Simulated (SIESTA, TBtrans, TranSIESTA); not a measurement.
# Transport through 2 layers of Al in Cu(100), on the host's in-plane sites (partly relaxed at zero bias, lead layers held), part 4 of 4

Which level of theory is enough for the transmission of 2 layers of Al in Cu(100), on the host's in-plane sites (partly relaxed at zero bias, lead layers held)? The current runs along the third cell vector; the first and last atoms are layers of the leads.

SIESTA 5.4.2, TranSIESTA 5.4.2 and TBtrans 5.4.2; PBE, numerical atomic orbitals (DZP), PseudoDojo norm-conserving files converted to PSML; periodic bulk run (the session's first sound run).

So far, conductance (G₀): step 5 (transmission at zero bias) 0.724; step 7 (case periodic cell) 0.724; step 9 (case basis SZP, periodic cell) 0.740.

In doubt: a PseudoDojo file used here is known to give poor structures and forces (steps 12, 13), which bears on pressures, cells, forces and phonons.

## (10) Self-consistent junction, 0 V, case functional LDA, periodic cell

This step: LDA, numerical atomic orbitals (DZP), PseudoDojo norm-conserving files converted to PSML; periodic run of the junction (SIESTA 5.4.2).

Changed here: functional LDA, periodic cell. The functional moves the levels of the channel against the Fermi level. The electrode was run again at this level first.

Input file DEV.fdf:

```
SystemLabel DEV
NumberOfAtoms 14
NumberOfSpecies 2
%block ChemicalSpeciesLabel
  1 29 Cu
  2 13 Al
%endblock ChemicalSpeciesLabel
LatticeConstant 1.0 Ang
%block LatticeVectors
  2.573869 0.000000 0.000000
  0.000000 2.573869 0.000000
  0.000000 0.000000 26.816698
%endblock LatticeVectors
AtomicCoordinatesFormat Ang
%block AtomicCoordinatesAndAtomicSpecies
  0.000000 0.000000 0.910000 1
  1.286934 1.286934 2.730000 1
  0.000000 0.000000 4.550000 1
  1.286934 1.286934 6.370000 1
  0.000000 0.000000 8.191225 1
  1.286934 1.286934 10.138176 1
  0.000000 0.000000 12.102962 2
  1.286934 1.286934 14.713720 2
  0.000000 0.000000 16.678540 1
  1.286934 1.286934 18.625475 1
  0.000000 0.000000 20.446698 1
  1.286934 1.286934 22.266698 1
  0.000000 0.000000 24.086698 1
  1.286934 1.286934 25.906698 1
%endblock AtomicCoordinatesAndAtomicSpecies
XC.Functional LDA
XC.Authors PW92
PAO.BasisSize DZP
PAO.EnergyShift 0.01 Ry
PAO.SplitNorm 0.15
Mesh.Cutoff 300 Ry
ElectronicTemperature 300 K
Spin non-polarized
MaxSCFIterations 200
SCF.MustConverge true
SCF.DM.Tolerance 0.0001
SCF.H.Tolerance 0.001 eV
SCF.Mixer.Method Pulay
SCF.Mixer.Weight 0.05
SCF.Mixer.History 10
WriteMullikenPop 1
%block kgrid.MonkhorstPack
  10 0 0 0.0
  0 10 0 0.0
  0 0 2 0.0
%endblock kgrid.MonkhorstPack
%block TS.Elecs
  Left
  Right
%endblock TS.Elecs
%block TS.Elec.Left
  HS ELEC.TSHS
  DM-init bulk
  chemical-potential Left
  semi-inf-direction -A3
  electrode-position 1
  bulk true
  Eta 0.0001 eV
  Out-of-core true
  tbt.Out-of-core false
%endblock TS.Elec.Left
%block TS.Elec.Right
  HS ELEC.TSHS
  DM-init bulk
  chemical-potential Right
  semi-inf-direction +A3
  electrode-position end -1
  bulk true
  Eta 0.0001 eV
  Out-of-core true
  tbt.Out-of-core false
%endblock TS.Elec.Right
%block TS.ChemPots
  Left
  Right
%endblock TS.ChemPots
%block TS.ChemPot.Left
  mu V/2
  contour.eq
    begin
      C-Left
      T-Left
    end
%endblock TS.ChemPot.Left
%block TS.Contour.C-Left
  part circle
  from -130.0 eV + V/2 to -10 kT + V/2
  points 40
  method g-legendre
%endblock TS.Contour.C-Left
%block TS.Contour.T-Left
  part tail
  from prev to inf
  points 10
  method g-fermi
%endblock TS.Contour.T-Left
%block TS.ChemPot.Right
  mu -V/2
  contour.eq
    begin
      C-Right
      T-Right
    end
%endblock TS.ChemPot.Right
%block TS.Contour.C-Right
  part circle
  from -130.0 eV - V/2 to -10 kT - V/2
  points 40
  method g-legendre
%endblock TS.Contour.C-Right
%block TS.Contour.T-Right
  part tail
  from prev to inf
  points 10
  method g-fermi
%endblock TS.Contour.T-Right
TS.Elecs.Neglect.Principal true
TS.Contours.Eq.Pole 2.5 eV
%block TS.Contours.nEq
  neq
%endblock TS.Contours.nEq
%block TS.Contour.nEq.neq
  part line
  from -|V|/2 - 5 kT to |V|/2 + 5 kT
  delta 0.02 eV
  method mid-rule
%endblock TS.Contour.nEq.neq
Diag.ParallelOverK true
SaveElectrostaticPotential true
DM.UseSaveDM true
SolutionMethod diagon
TS.HS.Save true
```

On the command line:

```console
> OMP_NUM_THREADS=1 mpirun -n 4 siesta DEV.fdf > lda.scf0.out
```

The program printed:

```text
[...]
initatomlists: Number of atoms, orbitals, and projectors:     14   254   252
siesta: k-grid: Number of k-points = 116
Attempting to read DM from file... Failed...
InitMesh: MESH = 30 x 30 x 288 = 259200
[...]
iscf     Eharris(eV)        E_KS(eV)     FreeEng(eV)     dDmax    Ef(eV) dHmax(eV)
[...]
scf:   22   -61978.708054   -61978.708053   -61978.720987  0.000093 -2.072452  0.002256
   scf:   23   -61978.708055   -61978.708054   -61978.720987  0.000054 -2.072462  0.001828
   scf:   24   -61978.708061   -61978.708057   -61978.720988  0.000159 -2.072617  0.000973
   scf:   25   -61978.708059   -61978.708058   -61978.720988  0.000037 -2.072625  0.000646
[...]
SCF Convergence by DM+H criterion
max |DM_out - DM_in|         :     0.0000366462
max |H_out - H_in|      (eV) :     0.0006463393
SCF cycle converged after 25 iterations
siesta:         Total =  -61978.708058
siesta:         Fermi =      -2.072625
Job completed
```

Elapsed: 81 s, on 4 MPI ranks of Arm Neoverse V1, shared host; peak memory 0.93 GiB.

Counted from each run's Fermi level, the end layer's on-site energies lie 0.0053 eV from those of the bulk electrode, a small step on average.

## (11) T(E) at 0 V, case functional LDA, periodic cell

This step: LDA, numerical atomic orbitals (DZP), PseudoDojo norm-conserving files converted to PSML; Hamiltonian of the periodic cell between leads' self-energies (TBtrans 5.4.2).

Input file TBT.fdf:

```
TS.Voltage 0 eV
TBT.HS DEV.TSHS
%block TBT.k
  20 0 0 0.0
  0 20 0 0.0
  0 0 1 0.0
%endblock TBT.k
%block TBT.Contour.line
  from -0.62 eV to 0.62 eV
  delta 0.04 eV
  method mid-rule
%endblock TBT.Contour.line
TBT.T.Bulk true
TBT.DOS.Gf true
TBT.T.Eig 0
TBT.Elecs.Eta 0.0001 eV
%include DEV.fdf
```

On the command line:

```console
> OMP_NUM_THREADS=1 mpirun -n 4 tbtrans TBT.fdf > lda.tbt0.out
```

The program printed:

```text
[set-up: chosen lines alone; mixer, timer, moment and ruler lines and repeats of a warning are left out throughout]
                           *  WELCOME TO TBtrans  *
reinit: Reading from file TBT.fdf
reinit: System Label: DEV
tbt: Number of transport k-points = 202
tbt: Electronic temperature (reference)             =  300.0000 K
tbt: No applied bias
tbt:           >> Electrodes <<
tbt: >> Left
tbt:   Chemical shift                               =    0.000000 eV
tbt:   Electronic temperature                       =  300.000000 K
[...]
tbt:   Chemical shift                               =    0.000000 eV
tbt:   Electronic temperature                       =  300.000000 K
tbt:   Electrode self-energy imaginary Eta          =  0.1000E-03 eV
ts:              >> TBtrans contour <<
 Left principal cell is perfect!
 Right principal cell is perfect!
Region (6): [A]-device
  [ 5 -- 10 ]
  [ 1 -- 4 ]
  [ 5 -- 8 ]
  [ 11 -- 14 ]
  [ 7 -- 10 ]
Region (3): [TRI] device region
tbt: [memory] sum of electrode and sparse: 5.646 MB
tbt: Estimated file size of DEV.TBT.nc: 6.151 MB
[...]
Currents (ensure entire Fermi function window):
Left -> Right, V [V] / I [A]:  0.00000     V /  0.00000     A
Left -> Right, V [V] / P [W]:  0.00000     V /  0.00000     W
```

Run time: 91 s. Hardware: 4 MPI ranks; peak memory 0.2 GiB.

One spin. Table of transmission by energy, zero at the Fermi level:

```
energy (eV)  transmission
     -0.600         0.653
     -0.560         0.659
     -0.520         0.660
     -0.480         0.654
     -0.440         0.647
     -0.400         0.652
     -0.360         0.668
     -0.320         0.692
     -0.280         0.704
     -0.240         0.700
     -0.200         0.691
     -0.160         0.709
     -0.120         0.731
     -0.080         0.741
     -0.040         0.745
      0.000         0.729
      0.040         0.734
      0.080         0.767
      0.120         0.780
      0.160         0.776
      0.200         0.788
      0.240         0.795
      0.280         0.793
      0.320         0.782
      0.360         0.808
      0.400         0.819
      0.440         0.823
      0.480         0.819
      0.520         0.801
      0.560         0.776
      0.600         0.769
```

The conductance is 0.739 G0, 2.1 % over that of the case PBE, DZP. Per area that is a resistance of 0.00116 Ω µm², or 0.205 fΩ m² once the contact resistance of the lead's 0.8971 channels (thermal mean) is taken off.

## (12) Self-consistent junction, 0 V

This step: PBE, numerical atomic orbitals (DZP), PseudoDojo norm-conserving files converted to PSML; periodic run of the junction (SIESTA 5.4.2).

 The transverse mesh named in this case acts in the transmission step alone.

Edit DEV.fdf of step 10 so:

```diff
@@ -30,4 +30,4 @@
 %endblock AtomicCoordinatesAndAtomicSpecies
-XC.Functional LDA
-XC.Authors PW92
+XC.Functional GGA
+XC.Authors PBE
 PAO.BasisSize DZP
```

On the command line:

```console
> OMP_NUM_THREADS=1 mpirun -n 4 siesta DEV.fdf > dense.scf0.out
```

The program printed:

```text
[...]
initatomlists: Number of atoms, orbitals, and projectors:     14   254   252
siesta: k-grid: Number of k-points = 116
Attempting to read DM from file... Failed...
InitMesh: MESH = 30 x 30 x 288 = 259200
[...]
iscf     Eharris(eV)        E_KS(eV)     FreeEng(eV)     dDmax    Ef(eV) dHmax(eV)
[...]
scf:   25   -62025.830953   -62025.830949   -62025.843364  0.000119 -1.692399  0.002818
   scf:   26   -62025.830953   -62025.830951   -62025.843365  0.000083 -1.692291  0.001556
   scf:   27   -62025.830955   -62025.830953   -62025.843365  0.000104 -1.692148  0.000825
   scf:   28   -62025.830954   -62025.830953   -62025.843365  0.000039 -1.692070  0.000201
[...]
SCF Convergence by DM+H criterion
max |DM_out - DM_in|         :     0.0000385335
max |H_out - H_in|      (eV) :     0.0002010384
SCF cycle converged after 28 iterations
siesta:         Total =  -62025.830953
siesta:         Fermi =      -1.692070
Job completed
```

Elapsed: 91 s, on 4 MPI ranks; peak memory 0.93 GiB.

Counted from each run's Fermi level, the end layer's on-site energies lie 0.0077 eV from those of the bulk electrode, a small step on average.

## (13) Transmission at zero bias

This step: PBE, numerical atomic orbitals (DZP), PseudoDojo norm-conserving files converted to PSML; Hamiltonian of the periodic cell between leads' self-energies (TBtrans 5.4.2).

Edit TBT.fdf of step 11 so:

```diff
@@ -3,4 +3,4 @@
 %block TBT.k
-  20 0 0 0.0
-  0 20 0 0.0
+  40 0 0 0.0
+  0 40 0 0.0
   0 0 1 0.0
```

On the command line:

```console
> OMP_NUM_THREADS=1 mpirun -n 4 tbtrans TBT.fdf > dense.tbt0.out
```

The program printed:

```text
[set-up: chosen lines alone; mixer, timer, moment and ruler lines and repeats of a warning are left out throughout]
                           *  WELCOME TO TBtrans  *
reinit: Reading from file TBT.fdf
reinit: System Label: DEV
tbt: Number of transport k-points = 802
tbt: Electronic temperature (reference)             =  300.0000 K
tbt: No applied bias
tbt:           >> Electrodes <<
tbt: >> Left
tbt:   Chemical shift                               =    0.000000 eV
tbt:   Electronic temperature                       =  300.000000 K
[...]
tbt:   Electronic temperature                       =  300.000000 K
tbt:   Electrode self-energy imaginary Eta          =  0.1000E-03 eV
ts:              >> TBtrans contour <<
 Left principal cell is perfect!
 Right principal cell is perfect!
Region (6): [A]-device
  [ 5 -- 10 ]
  [ 1 -- 4 ]
  [ 5 -- 8 ]
  [ 11 -- 14 ]
  [ 7 -- 10 ]
Region (3): [TRI] device region
tbt: [memory] sum of electrode and sparse: 5.600 MB
tbt: Estimated file size of DEV.TBT.nc: 24.405 MB
[...]
Currents (ensure entire Fermi function window):
Left -> Right, V [V] / I [A]:  0.00000     V /  0.00000     A
Left -> Right, V [V] / P [W]:  0.00000     V /  0.00000     W
```

Elapsed: 6 min, on 4 MPI ranks; peak memory 0.24 GiB.

One spin. Table of transmission by energy, zero at the Fermi level:

```
energy (eV)  transmission
     -0.600         0.649
     -0.560         0.657
     -0.520         0.660
     -0.480         0.669
     -0.440         0.671
     -0.400         0.684
     -0.360         0.694
     -0.320         0.704
     -0.280         0.713
     -0.240         0.719
     -0.200         0.723
     -0.160         0.727
     -0.120         0.735
     -0.080         0.733
     -0.040         0.740
      0.000         0.733
      0.040         0.732
      0.080         0.737
      0.120         0.739
      0.160         0.738
      0.200         0.750
      0.240         0.754
      0.280         0.758
      0.320         0.753
      0.360         0.767
      0.400         0.772
      0.440         0.782
      0.480         0.778
      0.520         0.780
      0.560         0.778
      0.600         0.769
```

The conductance is 0.735 G0, 1.5 % over that of the case PBE, DZP. Per area that is a resistance of 0.00116 Ω µm², or 0.223 fΩ m² once the contact resistance of the lead's 0.9082 channels (thermal mean) is taken off.

## (14) Levels compared

This step: transmission of one junction over levels of basis, functional and code, with cost (SIESTA post-processed).

The levels are set side by side. They share one geometry, unless a row names other leads, so they differ by the settings that each row names.

Times from shared hosts. Ladder, by row:

```
                                 level  program  T at E_F, sum over listed spins  conductance (G0)  r.m.s. of T(E) from the first row  core-minutes, all zero-bias steps
                              PBE, DZP  TBtrans                           0.7159            0.7236                                  0                              19.28
                         periodic cell  TBtrans                           0.7141            0.7236                           0.001522                              13.19
              basis SZP, periodic cell  TBtrans                           0.7363            0.7396                            0.01684                               5.78
         functional LDA, periodic cell  TBtrans                           0.7294            0.7386                            0.01551                              12.34
periodic cell, transverse k mesh 40×40  TBtrans                           0.7325            0.7346                            0.02753                              31.01
```

1e-10 stands for smaller values and for energies where a level's lead has no channel. Table of transmission by energy, zero at the Fermi level:

```
energy (eV)  PBE, DZP  periodic cell  basis SZP, periodic cell  functional LDA, periodic cell  periodic cell, transverse k mesh …
     -0.600     0.633          0.631                     0.655                          0.653                               0.649
     -0.560     0.639          0.640                     0.648                          0.659                               0.657
     -0.520     0.643          0.644                     0.640                          0.660                               0.660
     -0.440     0.630          0.630                     0.638                          0.647                               0.671
     -0.400     0.630          0.630                     0.657                          0.652                               0.684
     -0.360     0.647          0.648                     0.684                          0.668                               0.694
     -0.320     0.671          0.673                     0.693                          0.692                               0.704
     -0.280     0.688          0.689                     0.688                          0.704                               0.713
     -0.240     0.694          0.692                     0.684                          0.700                               0.719
     -0.200     0.679          0.679                     0.706                          0.691                               0.723
     -0.160     0.689          0.691                     0.720                          0.709                               0.727
     -0.120     0.710          0.711                     0.727                          0.731                               0.735
     -0.080     0.724          0.723                     0.731                          0.741                               0.733
     -0.040     0.728          0.726                     0.723                          0.745                               0.740
      0.000     0.716          0.714                     0.736                          0.729                               0.733
      0.040     0.720          0.724                     0.754                          0.734                               0.732
      0.080     0.751          0.753                     0.765                          0.767                               0.737
      0.120     0.768          0.767                     0.766                          0.780                               0.739
      0.160     0.764          0.764                     0.777                          0.776                               0.738
      0.200     0.772          0.773                     0.784                          0.788                               0.750
      0.280     0.781          0.780                     0.767                          0.793                               0.758
      0.320     0.776          0.773                     0.796                          0.782                               0.753
      0.360     0.795          0.796                     0.808                          0.808                               0.767
      0.400     0.808          0.808                     0.815                          0.819                               0.772
      0.440     0.811          0.812                     0.818                          0.823                               0.782
      0.520     0.790          0.792                     0.783                          0.801                               0.780
      0.560     0.764          0.765                     0.763                          0.776                               0.778
      0.600     0.752          0.750                     0.733                          0.769                               0.769
```

## (15) What came out

- conductance, PBE, DZP: 0.724 G₀
- conductance, periodic cell: 0.724 G₀
- conductance, basis SZP, periodic cell: 0.740 G₀
- conductance, functional LDA, periodic cell: 0.739 G₀
- conductance, periodic cell, transverse k mesh 40×40: 0.735 G₀

**Reading.** The conductance is 0.724 G0 by PBE, DZP and spans 0.724 (periodic cell) to 0.740 G0 (basis SZP, periodic cell) over the 5 levels of the ladder counted here; side tests aren't counted. So the choice moves it by 2.2 %; the share of each level's own lead channels that is reflected runs from 18 to 19 %. In the case PBE, DZP the junction passes 81 % of what the lead's channels allow. Among rungs that give a conductance the cost spans 5.8 to 31 core-minutes on shared hosts, where costs within about 30 % count as alike and the number of cycles enters too; among the ladder's rungs the cheapest within 10 % of the conductance by PBE, DZP is basis SZP, periodic cell, a match at the Fermi level that need not hold over the whole curve. The relaxation did not reach its force limit, so the geometry of all these runs is only partly relaxed. T(E) is not on one transverse mesh throughout (20×20 and 40×40), so differences between cases hold the meshes' errors too. TranSIESTA warns that the electrodes have fewer than the 20 k-points along the current that it recommends. The first level has open boundaries; rungs on a periodic cell are best compared with each other, since against an open run the change of boundary enters too. The film keeps the host's in-plane lattice and layer stacking, a strained phase that need not be stable. Of the session's 17 records, 4 are not shown: repeated electrode runs and relaxations, cycles of the same form as earlier ones, some side tests of settings, or summaries that rest on unsound runs.

[Logs are printed without paths, hosts, clocks, repeated set-up lines and the standing remarks that a program may print on its own settings, such as how far it seeks lower states.]

[Hosts, paths, dates, database ids (printed as entryN), source tags and the programs' standing remarks are cut or masked in the printed files.]

[The hand estimate by Mott's formula is printed only where it lies within 25 % of the full integral.]
